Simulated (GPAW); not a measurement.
# Geometry or basis: what sets the conductance of a Pd chain with two C atoms in line, part 2 of 2

How well does a Pd chain with two C atoms in line conduct once its atoms have relaxed, and how much do cheaper levels lose?

GPAW 26.7.0; GPAW LCAO, PAW setups; relaxation of the junction within the symmetry of its start, lead ends held (the session's first sound run).

So far, transmission at the Fermi level (one spin): step 3 (double-zeta polarised basis, PBE, GPAW) 2.79; step 4 (single-zeta polarised basis, PBE, GPAW) 2.77; step 5 (GPAW, sz: basis = "sz(dzp)", PBE, GPAW) 2.91; step 6 (RPBE in the dzp basis: xc = "RPBE") 2.78; step 7 (the structure as built: geometry = "as built", PBE, GPAW) 2.83.

## Step 10: Temperature 30, mixing 0.15, mixing history 3

Temperature enters only through the Fermi window. Mixing changes the road to self-consistency, not its end. The mixing history changes the road to self-consistency, not its end. The SCF mesh sets the Fermi level of the repeated cell.

This step: GPAW LCAO, PAW setups; Landauer transmission from Green's functions with principal layers (ASE), zero bias (GPAW 26.7.0).

Input file run.py:

```python
import json
import numpy as np
from ase import Atoms
from ase.transport.calculators import TransportCalculator
from gpaw import GPAW, FermiDirac
from gpaw.lcao.tools import get_lcao_hamiltonian
from scipy.linalg import eigh

# The junction with lead layers at both ends, along the third cell vector
device = Atoms(
    ['Pd', 'Pd', 'Pd', 'Pd', 'Pd', 'Pd', 'Pd', 'Pd', 'C', 'C', 'Pd', 'Pd', 'Pd', 'Pd', 'Pd', 'Pd', 'Pd', 'Pd'],
    positions=[
        [4.50000, 4.50000, 1.25000],
        [4.50000, 4.50000, 3.75000],
        [4.50000, 4.50000, 6.25000],
        [4.50000, 4.50000, 8.75000],
        [4.50000, 4.50000, 11.25000],
        [4.50000, 4.50000, 13.75000],
        [4.50000, 4.50000, 16.25000],
        [4.50000, 4.50000, 18.72251],
        [4.50000, 4.50000, 20.59930],
        [4.50000, 4.50000, 21.89770],
        [4.50000, 4.50000, 23.77449],
        [4.50000, 4.50000, 26.24700],
        [4.50000, 4.50000, 28.74700],
        [4.50000, 4.50000, 31.24700],
        [4.50000, 4.50000, 33.74700],
        [4.50000, 4.50000, 36.24700],
        [4.50000, 4.50000, 38.74700],
        [4.50000, 4.50000, 41.24700]],
    cell=[[9.0, 0.0, 0.0], [0.0, 9.0, 0.0], [0.0, 0.0, 42.497]],
    pbc=True)

# One principal layer of the lead: the first 5 atoms of the device
lead = Atoms(
    ['Pd', 'Pd', 'Pd', 'Pd', 'Pd'],
    positions=[
        [4.50000, 4.50000, 1.25000],
        [4.50000, 4.50000, 3.75000],
        [4.50000, 4.50000, 6.25000],
        [4.50000, 4.50000, 8.75000],
        [4.50000, 4.50000, 11.25000]],
    cell=[[9.0, 0.0, 0.0], [0.0, 9.0, 0.0], [0.0, 0.0, 12.5]],
    pbc=True)

settings = dict(mode='lcao', basis='dzp', xc='PBE', h=0.2,
                occupations=FermiDirac(0.1), maxiter=250,
                mixer=dict(beta=0.15, nmaxold=3, weight=100.0),
                convergence=dict(density=0.0001))
energies = np.arange(-2, 2 + 1e-9, 0.025)
eta = 0.0001
n1, n2 = 1, 1
# k and -k transmit alike, so half of the mesh across the current serves
mesh = [(i, j) for i in range(n1) for j in range(n2) if (i, j) <= (-i % n1, -j % n2)]
weights = np.array([1 if (i, j) == (-i % n1, -j % n2) else 2 for i, j in mesh]) / (n1 * n2)

# [... helper functions left out ...]
fermi_lead = ground_state(lead, (1, 1, 9), 'lead.txt')
fermi_device = ground_state(device, (1, 1, 6), 'device.txt')
# [... loop over the mesh left out, but for ...]
        # Shift the lead onto the potential of the device's first layer
        shift = ((H[:, 0, 0] - H0[:, 0, 0]) / S0[0, 0]).real.mean()
# [...]
kT = 8.617333e-5 * 30
bias = [0.1, 0.2, 0.5, 1.0, 1.5, 2.0]
# [... integrals and printing left out ...]
```

Run with:

```console
$ OMP_NUM_THREADS=1 OPENBLAS_NUM_THREADS=1 python run.py
```

Elapsed: 18 min, on 1 thread of Intel Xeon Platinum 8375C at 2.90GHz (Ice Lake), shared host; peak memory 1.6 GiB.

This step gave:

```
conductance                                 : 2.789 G₀
largest misfit of the first principal layer : 0.03883 eV
shift that aligns the lead                  : -5.46e-5 eV
transmission at the Fermi level (one spin)  : 2.789
```

One spin. The transmission, zone mean by energy, zero at the Fermi level:

energy (eV), transmission, zone mean and a bar:
```
   -2.000       1.65 ##################
   -1.900       1.74 ##################
   -1.800       1.85 ####################
   -1.775       1.85 ####################
   -1.700       1.84 ####################
   -1.600       1.77 ###################
   -1.500       1.68 ##################
   -1.400       1.57 #################
   -1.300       1.47 ################
   -1.200       1.40 ###############
   -1.100       1.15 ############
   -1.000       1.37 ##############
   -0.900       1.44 ###############
   -0.800       1.58 #################
   -0.700       1.80 ###################
   -0.600       2.09 ######################
   -0.500       2.40 ##########################
   -0.400       2.40 ##########################
   -0.300       2.52 ###########################
   -0.200       2.69 #############################
   -0.100       2.79 ##############################
   -0.050       2.80 ##############################
    0.000       2.79 ##############################
    0.100       2.44 ##########################
    0.200       0.91 #########
    0.300       0.58 ######
    0.400       0.34 ###
    0.500       0.21 ##
    0.600       0.14 #
    0.700       0.11 #
    0.800       0.09 #
    0.900       0.07 
    1.000       0.07 
    1.100       0.06 
    1.200       0.05 
    1.300       0.05 
    1.400       0.05 
    1.500       0.04 
    1.600       0.04 
    1.700       0.04 
    1.800       0.04 
    1.900       0.04 
    2.000       0.04
```

Not self-consistent under bias; the bias window is split evenly. Current through one cell, from the zero-bias transmission against bias:

```tsv
bias (V)	current through one cell, from the zero-bias transmission (μA)
0.100	21.6
0.200	42.5
0.500	86.1
1.000	142
1.500	184
2.000	214
```

Table of transmission of the three most open eigenchannels by energy, zero at the Fermi level:

```tsv
energy (eV)	channel 1	channel 2	channel 3
-2.000	0.749	0.749	0.156
-1.900	0.795	0.795	0.152
-1.800	0.850	0.850	0.151
-1.700	0.844	0.844	0.150
-1.600	0.811	0.811	0.152
-1.500	0.760	0.760	0.155
-1.400	0.702	0.702	0.162
-1.300	0.647	0.647	0.173
-1.200	0.603	0.603	0.191
-1.100	0.468	0.468	0.212
-1.000	0.559	0.559	0.250
-0.900	0.569	0.569	0.307
-0.800	0.595	0.595	0.394
-0.700	0.636	0.636	0.528
-0.600	0.714	0.690	0.690
-0.500	0.899	0.751	0.751
-0.400	0.812	0.812	0.774
-0.300	0.865	0.865	0.792
-0.200	0.906	0.906	0.878
-0.100	0.937	0.925	0.925
0.000	0.956	0.916	0.916
0.100	0.972	0.734	0.734
0.200	0.909	3.1e-7	1.8e-10
0.300	0.584	3.1e-7	0
0.400	0.336	3.1e-7	0
0.500	0.208	3.2e-7	0
0.600	0.143	3.2e-7	0
0.700	0.108	3.3e-7	0
0.800	0.0874	3.3e-7	0
0.900	0.0742	3.3e-7	0
1.000	0.0652	3.4e-7	0
1.100	0.0587	3.4e-7	0
1.200	0.0539	3.5e-7	0
1.300	0.0502	3.5e-7	0
1.400	0.0471	3.6e-7	0
1.500	0.0447	3.6e-7	0
1.600	0.0426	3.7e-7	0
1.700	0.0408	3.7e-7	0
1.800	0.0392	3.7e-7	0
1.900	0.0378	3.8e-7	0
2.000	0.0365	3.8e-7	0
```

With these changes, and at 30 K in place of 300 K, the conductance is 2.79 G₀ against 2.74 in the dzp run; T at the Fermi level, which temperature doesn't enter, is 2.79 against 2.79.

## Step 11: Outcome

| Quantity | Value |
| --- | --- |
| conductance | 2.74 G₀ |
| transmission at the Fermi level, mean of the spins | 2.79 |

In the dzp basis the junction conducts 2.74 G₀ at 300 K, with T = 2.79 a spin at the Fermi level; the sz basis reaches that conductance within 10 %. Relaxation moved atoms by up to 0.027 Å and took the conductance from 2.79 to 2.74 G₀, as a ratio about as much as the step from dzp to the minimal basis. At the Fermi level the three most open eigenchannels pass 0.96, 0.91 and 0.91. Measured against the first run (dzp), the nearest curve is that of dzp-RPBE (r.m.s. 0.029) and the farthest that of szp (0.32). Over the compared runs wall time goes from 174 s (sz) to 398 s (dzp), on a shared host. The leads kept an estimated spacing and the cell its length, so the junction may be under some tension or compression. The geometry comes from the orbital basis, which tends to overbind, and kept the symmetry of the start, so a structure of lower symmetry may lie lower. The run had no spin polarisation, so a magnetic state, which chains and small molecules with open shells often have, wasn't tested. An evenly spaced straight chain is an idealisation: free chains tend to dimerise, zigzag or, where a band edge lies near the Fermi level, turn magnetic. The currents use the zero-bias T(E) throughout, which holds only while the bias is small against the distance to the nearest feature. The thermopower isn't quoted: it samples T(E) farther from the Fermi level than the conductance does, and the energy grid wasn't tested for it.

[Logs are printed without paths, hosts, clocks, repeated set-up lines and the standing remarks that a program may print on its own settings, such as how far it seeks lower states.]

[Hosts, paths, dates, database ids (printed as entryN), source tags and the programs' standing remarks are cut or masked in the printed files.]
